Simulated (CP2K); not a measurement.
Consider formic acid dimer at its PBE geometry (Å).

```xyz
10

O     1.7381    0.2770   -0.6391
C     1.3654   -0.9641   -0.9075
O     0.2718   -1.4714   -0.6410
O    -1.7381   -0.2770    0.6391
C    -1.3654    0.9641    0.9075
O    -0.2718    1.4714    0.6410
H     0.9741    0.7460   -0.1492
H     2.1602   -1.5339   -1.4196
H    -0.9741   -0.7460    0.1492
H    -2.1602    1.5339    1.4196
```

Method: CP2K XAS_TDP, all-electron GAPW, PBEh(45%), aug-cc-pVDZ, TDA, GW2X-corrected core level, no relativity.

Q: Where do the C K-edge lines lie, and how strong are they?

Leading lines: C2 290.46 eV and C5 290.46 eV. The leading line of an atom is its first one with 35 % of the strongest within 2.5 eV of its lowest line over the strength cut. Core ionisation energies at this level: C2 297.68 and C5 297.68 eV.

The first six lines of each atom with a strength over 0.0015:

```csv
atom,energy (eV),states,"strength, one atom",above the computed threshold
C2 (bonded to 2 O and H),290.46,1,0.0763,
,295.46,1,0.0188,
,297.01,1,0.0044,
,297.06,1,0.0040,
,298.22,1,0.0027,yes
,298.42,1,0.0115,yes
C5 (bonded to 2 O and H),290.46,1,0.0763,
,295.46,1,0.0188,
,297.01,1,0.0044,
,297.06,1,0.0040,
,298.22,1,0.0027,yes
,298.42,1,0.0115,yes
```

Lines are vertical, at one geometry, with no vibrational structure. GW2X ionisation energies and lines can be off by 1 to 2 eV either way, and a good line position may hide errors that cancel. These values hold no scalar relativity, about 0.1 eV for C 1s. Rydberg lines, and the discretised continuum above threshold, depend on the basis and the box. This is one low-energy arrangement of the cluster, relaxed without a dispersion correction; others exist.

Measured cost: 20 s on 2 threads of Arm Neoverse V2, shared host (CP2K, core-level spectrum, PBEh(45%), all-electron, C2H4O4, 10 atoms, basis aug-cc-pVDZ).

[Banner, clock and machine lines of the logs are left out without a mark of their own.]

[Logs are printed without paths, hosts, clocks, repeated set-up lines and the standing remarks that a program may print on its own settings, such as how far it seeks lower states.]

[Hosts, paths, dates, database ids (printed as entryN), source tags and the programs' standing remarks are cut or masked in the printed files.]
